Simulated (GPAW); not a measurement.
## Near-edge structure at the La L₃ edge of LaBi (Fm-3m)

Aim: the near-edge shape at the La L₃ edge of LaBi (Fm-3m), and what the core hole does to it.

Main program and level: GPAW 26.7.0; X-ray absorption from dipole matrix elements to empty bands, plane-wave PAW LDA, without spin-orbit coupling.

The database entry behind the starting cell differs from later determinations by our own check (about 0.2 % short), so it need not match the best structure at ambient conditions.

### 1. Set-up

Symmetry: Fm-3m, No. 225, cubic system. Conventional cell: a = 6.565 Å, b = 6.565 Å, c = 6.565 Å, α = 90.00°, β = 90.00°, γ = 90.00°. Bi has 6 La at 3.28 Å nearest. La has 6 Bi at 3.28 Å nearest. Farther neighbours are not listed.

As a file:

```xyz
2
Lattice="0.0000 3.2825 3.2825 3.2825 0.0000 3.2825 3.2825 3.2825 0.0000" Properties=species:S:1:pos:R:3 pbc="T T T"
Bi    3.2825    3.2825    3.2825
La    0.0000    0.0000    0.0000
```

### 2. Ground state of the crystal

A plain self-consistent run shows whether there is a gap, which decides the set-up of the core-hole run.

The input, scf.py:

```python
import numpy as np
from ase import Atoms
from ase.parallel import parprint, paropen
from gpaw import GPAW, PW, FermiDirac, Mixer, MixerDif, setup_paths
from gpaw.test import gen
setup_paths.insert(0, '.')
gen('La', name='nch2p', xcname='LDA', corehole=(2, 1, 0), write_xml=True)
from gpaw.mpi import world
world.barrier()

atoms = Atoms('BiLa',
    cell=[[0, 3.2825, 3.2825],
     [3.2825, 0, 3.2825],
     [3.2825, 3.2825, 0]],
    scaled_positions=[[0.5, 0.5, 0.5],
     [0, 0, 0]],
    pbc=True)
atoms.calc = calc = GPAW(legacy_gpaw=True, mode=PW(430, force_complex_dtype=True), xc='LDA', setups={1: 'nch2p'},
    kpts={'size': (7, 7, 7), 'gamma': True}, occupations=FermiDirac(0.05),
    charge=0, mixer=Mixer(0.1, 5, 50), maxiter=150,
    convergence={'density': 0.0001, 'eigenstates': 1e-6}, txt='scf.txt')
energy = atoms.get_potential_energy() + calc.get_reference_energy()
ef = calc.get_fermi_level()
out = dict(energy=energy, fermi=ef, forces=atoms.get_forces().tolist())
parprint(f'all-electron energy {energy:.4f} eV, Fermi level {ef:.4f} eV')
ev = np.array([[calc.get_eigenvalues(k, s) for k in range(len(calc.get_ibz_k_points()))] for s in range(calc.get_number_of_spins())])
out['homo'], out['lumo'], out['counts'] = ev[ev < ef].max(), ev[ev > ef].min(), sorted(set((ev < ef).sum((0, 2)).tolist()))
out['filled'] = (ev[:, 0] < ef).sum(1).tolist()
import json
with paropen('out.json', 'w') as f:
    json.dump(out, f)
```

On the command line:

```bash
$ OMP_NUM_THREADS=1 mpirun -n 4 gpaw python scf.py
```

Numbers of over 12 decimals in the logs are rounded to 6 here.

The log of the run:

```text
Input parameters:
  convergence: {density: 0.0001,
                eigenstates: 1e-06}
  kpts: {gamma: True,
         size: (7, 7, 7)}
  maxiter: 150
  mixer: {backend: pulay,
          beta: 0.1,
          method: separate,
          nmaxold: 5,
          weight: 50}
  mode: {ecut: 430.0,
         force_complex_dtype: True,
         name: pw}
  occupations: {fixmagmom: False,
                name: fermi-dirac,
                width: 0.05}
  setups: {1: nch2p}

Initialize ...

[... PAW data sets ...]

Reference energy: -815366.034102  # eV

Spin-paired calculation

[... convergence settings ...]
Symmetries present (total): 48
  [... symmetry matrices ...]

343 k-points: 7 x 7 x 7 Monkhorst-Pack grid
20 k-points in the irreducible part of the Brillouin zone
       k-points in crystal coordinates                weights
   0:     0.00000000    0.00000000    0.00000000          1/343
   1:     0.14285714    0.14285714    0.00000000          6/343
   2:     0.14285714    0.14285714    0.14285714          8/343
   3:     0.28571429    0.14285714    0.14285714         12/343
   4:     0.28571429    0.28571429    0.00000000          6/343
   5:     0.28571429    0.28571429    0.14285714         24/343
   6:     0.28571429    0.28571429    0.28571429          8/343
   7:     0.42857143   -0.28571429   -0.28571429         12/343
   8:     0.42857143    0.28571429   -0.42857143         48/343
   9:     0.42857143    0.28571429   -0.28571429         24/343
          ...
  19:     0.42857143    0.42857143    0.42857143          8/343

Wave functions: Plane wave expansion
  Cutoff energy: 430.000 eV
  Number of coefficients (min, max): 1423, 1459
  Pulay-stress correction: 0.000000 eV/Ang^3 (de/decut=0.000000)
  Using FFTW library
  Wavefunction extrapolation:
    Improved wavefunction reuse through dual PAW basis

Occupation numbers: Fermi-Dirac:
  width: 0.0500  # eV

Eigensolver
   Davidson(niter=2)

Densities:
  Coarse grid: 24*24*24 grid
  Fine grid: 48*48*48 grid
  Total Charge: 0.000000

Density mixing:
  Method: separate
  Backend: pulay
  Linear mixing parameter: 0.1
  old densities: 5
  Width of damping distribution: 1.1
  Damping of long wavelength oscillations: 50

[... Hamiltonian set-up ...]
Number of atoms: 2
Number of atomic orbitals: 19
Number of bands in calculation: 19
Number of valence electrons: 26
Bands to converge: occupied

... initialized

Initializing position-dependent things.

Density initialized from atomic densities
Creating initial wave functions:
  19 bands from LCAO basis set

                 Bi

       La

Atomic positions and initial magnetic moments

Positions:
   0 Bi     3.282500    3.282500    3.282500    ( 0.0000,  0.0000,  0.0000)
   1 La     0.000000    0.000000    0.000000    ( 0.0000,  0.0000,  0.0000)

Unit cell:
           periodic     x           y           z      points  spacing
  1. axis:    yes    0.000000    3.282500    3.282500    24     0.1579
  2. axis:    yes    3.282500    0.000000    3.282500    24     0.1579
  3. axis:    yes    3.282500    3.282500    0.000000    24     0.1579

  Lengths:   4.642156   4.642156   4.642156
  Angles:   60.000000  60.000000  60.000000

Effective grid spacing dv^(1/3) = 0.1723

iter:   1   -12.941511
iter:   2   -12.884023   -1.81  -1.30
iter:   3   -12.772714   -2.25  -1.37
iter:   4   -12.765288   -3.43  -1.82
iter:   5   -12.771084c  -3.16  -1.90
iter:   6   -12.767698c  -4.04  -2.58
iter:   7   -12.766722c  -3.83  -2.70
iter:   8   -12.766629c  -5.41  -2.92
iter:   9   -12.766641c  -5.19  -3.07
iter:  10   -12.766633c  -6.36c -3.34
iter:  11   -12.766631c  -6.75c -3.78
iter:  12   -12.766633c  -7.40c -4.00c

Converged after 12 iterations.

Dipole moment: (-0.000000, 0.000000, 0.000000) |e|*Ang

Energy contributions relative to reference atoms: (reference = -815366.034102)

Kinetic:        +18.498872
Potential:      -16.355694
External:        +0.000000
XC:             -13.355249
Entropy (-ST):   -0.004076
Local:           -1.552525
SIC:             +0.000000
--------------------------
Free energy:    -12.768671
Extrapolated:   -12.766633

Showing only first 2 kpts
 Kpt  Band  Eigenvalues  Occupancy
  0    11      8.50800    0.00000
  0    12      8.50800    0.00000
  0    13      8.80262    0.00000
  0    14      8.80262    0.00000

  1    11      7.78619    1.07516
  1    12      7.78619    1.07516
  1    13      8.42195    0.00001
  1    14      9.73516    0.00000

Fermi level: 7.79372

No gap
No difference between direct/indirect transitions

Forces in eV/Ang:
  0 Bi    0.00000    0.00000   -0.00000
  1 La    0.00000    0.00000    0.00000
Scalar-relativistic atomic LDA calculation for La (Lanthanum, Z=57)
Core hole in 2p state (2p occupation: 6.0)
900 radial gridpoints.
|------------------------------------------------|
|------------------------------------------------|
[... the atom generator's iteration count ...]

Energy contributions:
-------------------------
Kinetic:    +8961.894385
XC:          -196.597652
Potential: -17248.057818
-------------------------
Total:      -8482.761085

state      eigenvalue         ekin         rmax
-----------------------------------------------
1s^2.0 : -1420.878060  1824.587568        0.016
2s^2.0 :  -226.309892   385.551451        0.091
2p^6.0 :  -203.128559   359.304706        0.073
3s^2.0 :   -48.391937   114.917104        0.261
3p^6.0 :   -40.963639   106.006970        0.255
3d^10.0:   -30.198267    97.249962        0.210
4s^2.0 :    -9.758543    34.978109        0.608
4p^6.0 :    -7.336477    30.541930        0.635
4d^10.0:    -3.816230    23.959327        0.672
5s^2.0 :    -1.434450     7.834268        1.405
5p^6.0 :    -0.826369     5.791865        1.583
5d^1.0 :    -0.117867     2.187025        2.236
6s^2.0 :    -0.140036     1.002321        3.764
-----------------------------------------------
(units: Bohr and Hartree)

Generating PAW setup
Kinetic energy of the core from tauc = 9250.729520479674
Cutoffs:
rc(s)=2.300
rc(p)=2.000
rc(d)=1.900
rc(vbar)=1.710
rc(comp)=1.900
rc(nct)=2.300

Kinetic energy of the core states: 8907.282992
Charge: 0.0
Core electrons: 46.0
Valence electrons: 11.0
Pseudo-core charge: 0.295028
Shape function alpha=2.770
Pseudo-electron charge 12.796179
state    eigenvalue         norm
--------------------------------
5s(2) :    -1.434450     1.417622
6s(2) :    -0.140036     1.051500
5p(6) :    -0.826369     1.094764
*p    :     0.173631
5d(1) :    -0.117867     0.994321
*d    :     0.882133
--------------------------------

Diagonalizing with gridspacing h=0.050

state   all-electron     PAW
-------------------------------
5s:      -1.434450    -1.435315
5p:      -0.826369    -0.827266
5d:      -0.117867    -0.118176
*f:                    0.054381
-------------------------------
all-electron energy -815378.8007 eV, Fermi level 7.7937 eV
```

Elapsed: 7.3 s, on 4 MPI ranks of Arm Neoverse V1, shared host; peak memory 0.19 GiB.

The mesh shows no gap, so the system is treated as a metal and the core electron is put at the Fermi level (neutral cell).

### 3. Spectrum without a core hole, La atom 2

This cheap baseline ignores the attraction of the hole: it shows the absorber's empty states as they are in the ground state. The data set with a hole of occupation 0 only carries the core orbital.

The absorber has 6 Bi at 3.28 Å (octahedral, site symmetry m-3m).

The input, xas.py:

```python
import numpy as np
from ase import Atoms
from ase.parallel import parprint, paropen
from gpaw import GPAW, PW, FermiDirac, Mixer, MixerDif, setup_paths
from gpaw.test import gen
setup_paths.insert(0, '.')
gen('La', name='nch2p', xcname='LDA', corehole=(2, 1, 0), write_xml=True)
from gpaw.mpi import world
world.barrier()

atoms = Atoms('BiLa',
    cell=[[0, 3.2825, 3.2825],
     [3.2825, 0, 3.2825],
     [3.2825, 3.2825, 0]],
    scaled_positions=[[0.5, 0.5, 0.5],
     [0, 0, 0]],
    pbc=True)
atoms.calc = calc = GPAW(legacy_gpaw=True, mode=PW(430, force_complex_dtype=True), xc='LDA', setups={1: 'nch2p'},
    kpts={'size': (9, 9, 9), 'gamma': True}, occupations=FermiDirac(0.1),
    charge=0, mixer=Mixer(0.1, 5, 50), maxiter=150,
    convergence={'density': 0.0001, 'eigenstates': 1e-6}, txt='scf.txt')
energy = atoms.get_potential_energy() + calc.get_reference_energy()
ef = calc.get_fermi_level()
out = dict(energy=energy, fermi=ef, forces=atoms.get_forces().tolist())
parprint(f'all-electron energy {energy:.4f} eV, Fermi level {ef:.4f} eV')
ev = np.array([[calc.get_eigenvalues(k, s) for k in range(len(calc.get_ibz_k_points()))] for s in range(calc.get_number_of_spins())])
out['homo'], out['lumo'], out['counts'] = ev[ev < ef].max(), ev[ev > ef].min(), sorted(set((ev < ef).sum((0, 2)).tolist()))
out['filled'] = (ev[:, 0] < ef).sum(1).tolist()

from ase.units import Ha
from gpaw.xas import dipole_matrix_elements
nb = int(calc.get_number_of_electrons() / 2) + 50
top, nb = nb, nb + 8 + nb // 12
nscf = calc.fixed_density(kpts={'size': (7, 7, 7), 'gamma': True}, nbands=nb,
    convergence={'bands': top, 'eigenstates': 1e-5}, maxiter=60, txt='nscf.txt')
cell = atoms.cell.array
ops = [cell.T @ U.T @ np.linalg.inv(cell.T) for U in nscf.wfs.kd.symmetry.op_scc]
E = np.arange(-25, 34, 0.1)
fwhm = np.interp(E, [4, 25], [3.41, 3.5])
Y, X, zero, highest = 0, 0, 1e9, 1e9
for spin in range(nscf.get_number_of_spins()):
    wfs = nscf.wfs
    A = dipole_matrix_elements(wfs.setups[1])
    eps = np.zeros((wfs.kd.nibzkpts, nb))
    d = np.zeros((3, A.shape[1], wfs.kd.nibzkpts, nb), complex)
    for kpt in wfs.kpt_u:
        if kpt.s == spin and 1 in kpt.P_ani:
            eps[kpt.k] = kpt.eps_n * Ha
            d[:, :, kpt.k] = (kpt.weight * wfs.nspins / 2) ** 0.5 * np.inner(A, kpt.P_ani[1])
    world.sum(eps)
    world.sum(d)
    T = np.einsum('amkn,bmkn->abkn', d, d.conj()).real
    T = sum(np.einsum('ai,ijkn,bj->abkn', R, T, R) for R in ops) / len(ops)
    empty = eps > ef
    zero, highest = min(zero, eps[empty].min()), min(highest, eps[:, top - 1].min())
    lines = [(eps, T, empty)] if spin == 0 else lines + [(eps, T, empty)]
for eps, T, empty in lines:
    f = np.einsum('aakn->akn', T).reshape(3, -1)
    x = eps.ravel() - zero
    w = np.interp(x, E, fwhm) / 2.35482
    g = np.exp(-0.5 * ((E[:, None] - x) / w) ** 2) / (w * (2 * np.pi) ** 0.5)
    Y = Y + (f * empty.ravel()) @ g.T
    X = X + (f * ~empty.ravel()) @ g.T
out.update(E=E.round(2).tolist(), xas=Y.tolist(), xes=X.tolist(), zero=zero, valid=highest - zero, nk=len(eps), nb=nb)
for i in range(0, len(E), 10):
    parprint(f'{E[i]:7.2f}', *(f'{v:10.3e}' for v in Y[:, i]))
import json
with paropen('out.json', 'w') as f:
    json.dump(out, f)
```

On the command line:

```bash
$ OMP_NUM_THREADS=1 mpirun -n 4 gpaw python xas.py
```

The log of the run:

```text
Input parameters:
  convergence: {density: 0.0001,
                eigenstates: 1e-06}
  kpts: {gamma: True,
         size: (9, 9, 9)}
  maxiter: 150
  mixer: {backend: pulay,
          beta: 0.1,
          method: separate,
          nmaxold: 5,
          weight: 50}
  mode: {ecut: 430.0,
         force_complex_dtype: True,
         name: pw}
  occupations: {fixmagmom: False,
                name: fermi-dirac,
[...]
*d    :     0.882133
--------------------------------

Diagonalizing with gridspacing h=0.050

state   all-electron     PAW
-------------------------------
5s:      -1.434450    -1.435315
5p:      -0.826369    -0.827266
5d:      -0.117867    -0.118176
*f:                    0.054381
-------------------------------
all-electron energy -815378.8041 eV, Fermi level 7.8754 eV
[...]
32.00  1.447e-06  1.447e-06  1.447e-06
  33.00  1.424e-06  1.424e-06  1.424e-06
[key lines of the parts left out:]
Converged after 13 iterations.
Dipole moment: (-0.000000, 0.000000, -0.000000) |e|*Ang
Free energy:    -12.776017
Fermi level: 7.87537
```

The job ended after 19 s (4 MPI ranks; peak memory 0.23 GiB; 76 s of CPU time).

The La L₃ spectrum, La atom 2, no core hole (energy from the lowest empty level; intensity scaled to a mean of 1 over the first 20 eV):

```
E (eV)  intensity
 -2.00       0.07
 -1.25       0.19
 -0.50       0.44
  0.25       0.84
  1.00       1.37
  1.75       1.87
  2.50       2.15
  3.25       2.10
  4.00       1.78
  4.75       1.37
  5.50       1.07
  6.25       0.93
  7.00       0.90
  7.75       0.88
  8.50       0.84
  9.25       0.79
 10.00       0.75
 10.75       0.73
 11.50       0.72
 12.25       0.73
 13.00       0.75
 13.75       0.75
 14.50       0.73
 15.25       0.69
 16.00       0.66
 16.75       0.65
 17.50       0.65
 18.25       0.68
 19.00       0.71
 19.75       0.76
 20.50       0.81
 21.25       0.84
 22.00       0.85
 22.75       0.84
 23.50       0.81
 24.25       0.77
 25.00       0.72
 25.75       0.67
 26.50       0.62
 27.25       0.60
 28.00       0.59
 28.75       0.60
 29.50       0.62
 30.25       0.64
 31.00       0.66
 31.75       0.67
```

Main maxima below 30 eV (height): 2.8 eV (2.18) and 21.8 eV (0.86). At an L edge the dipole rule selects empty d (and weakly s) states on the absorber, and the strong line at the onset measures the empty part of its d band.

The same matrix elements for filled bands give the La L₃ emission of La atom 2 (ground-state approximation; energy from the lowest empty level, largest value 1):

```
E (eV)  emission
-24.00      0.00
-23.25      0.00
-22.50      0.00
-21.75      0.00
-21.00      0.00
-20.25      0.00
-19.50      0.00
-18.75      0.00
-18.00      0.00
-17.25      0.00
-16.50      0.00
-15.75      0.00
-15.00      0.00
-14.25      0.00
-13.50      0.00
-12.75      0.01
-12.00      0.01
-11.25      0.02
-10.50      0.03
 -9.75      0.02
 -9.00      0.02
 -8.25      0.01
 -7.50      0.01
 -6.75      0.01
 -6.00      0.04
 -5.25      0.11
 -4.50      0.27
 -3.75      0.51
 -3.00      0.79
 -2.25      0.97
 -1.50      0.97
 -0.75      0.77
  0.00      0.49
  0.75      0.25
  1.50      0.10
  2.25      0.03
  3.00      0.01
```

Emission maxima: -1.8 eV (1.00).

### 4. Supercell without a hole, the energy reference

The photon energy needs a difference of total energies, so the cell and mesh of the coming hole run are first run without a hole.

Changes to scf.py since step 2:

```diff
@@ -10,11 +10,17 @@
 
-atoms = Atoms('BiLa',
-    cell=[[0, 3.2825, 3.2825],
-     [3.2825, 0, 3.2825],
-     [3.2825, 3.2825, 0]],
+atoms = Atoms('Bi4La4',
+    cell=[[0, 0, 6.565],
+     [6.565, 0, 0],
+     [0, 6.565, 0]],
     scaled_positions=[[0.5, 0.5, 0.5],
-     [0, 0, 0]],
+     [0.5, 0, 0],
+     [0, 0, 0.5],
+     [0, 0.5, 0],
+     [0, 0, 0],
+     [0, 0.5, 0.5],
+     [0.5, 0.5, 0],
+     [0.5, 0, 0.5]],
     pbc=True)
-atoms.calc = calc = GPAW(legacy_gpaw=True, mode=PW(430, force_complex_dtype=True), xc='LDA', setups={1: 'nch2p'},
-    kpts={'size': (7, 7, 7), 'gamma': True}, occupations=FermiDirac(0.05),
+atoms.calc = calc = GPAW(legacy_gpaw=True, mode=PW(430, force_complex_dtype=True), xc='LDA', setups={4: 'nch2p'},
+    kpts={'size': (4, 4, 4), 'gamma': True}, occupations=FermiDirac(0.1),
     charge=0, mixer=Mixer(0.1, 5, 50), maxiter=150,
```

On the command line:

```bash
$ OMP_NUM_THREADS=1 mpirun -n 4 gpaw python scf.py
```

The log of the run:

```text
Input parameters:
  convergence: {density: 0.0001,
                eigenstates: 1e-06}
  kpts: {gamma: True,
         size: (4, 4, 4)}
  maxiter: 150
  mixer: {backend: pulay,
          beta: 0.1,
          method: separate,
          nmaxold: 5,
          weight: 50}
  mode: {ecut: 430.0,
         force_complex_dtype: True,
         name: pw}
  occupations: {fixmagmom: False,
                name: fermi-dirac,
[...]
6s(2) :    -0.140036     1.051500
5p(6) :    -0.826369     1.094764
*p    :     0.173631
5d(1) :    -0.117867     0.994321
*d    :     0.882133
--------------------------------

Diagonalizing with gridspacing h=0.050

state   all-electron     PAW
-------------------------------
5s:      -1.434450    -1.435315
5p:      -0.826369    -0.827266
5d:      -0.117867    -0.118176
*f:                    0.054381
-------------------------------
all-electron energy -3261848.6116 eV, Fermi level 7.5864 eV
[key lines of the parts left out:]
Converged after 24 iterations.
Dipole moment: (-0.000000, -0.000000, -0.000000) |e|*Ang
Free energy:    -51.695364
Fermi level: 7.58644
```

It took 42 s on 4 MPI ranks; peak memory 0.27 GiB; 2.8 min of CPU time.

Reference energy: -3261848.612 eV with the cores included.

[end of part 1 of 2]

[Banner, clock and machine lines of the logs are left out without a mark of their own.]

[Logs are printed without paths, hosts, clocks, repeated set-up lines and the standing remarks that a program may print on its own settings, such as how far it seeks lower states.]

[Hosts, paths, dates, database ids (printed as entryN), source tags and the programs' standing remarks are cut or masked in the printed files.]

[Lists of maxima count a maximum above −3 eV only where it reaches 4 % of the highest in the window and stands out from its surroundings by 2 % of it (1.5 % where it reaches 55 %); shoulders and weaker maxima are passed over, and of the rest the first, up to two pre-edge ones and the few strongest are named.]
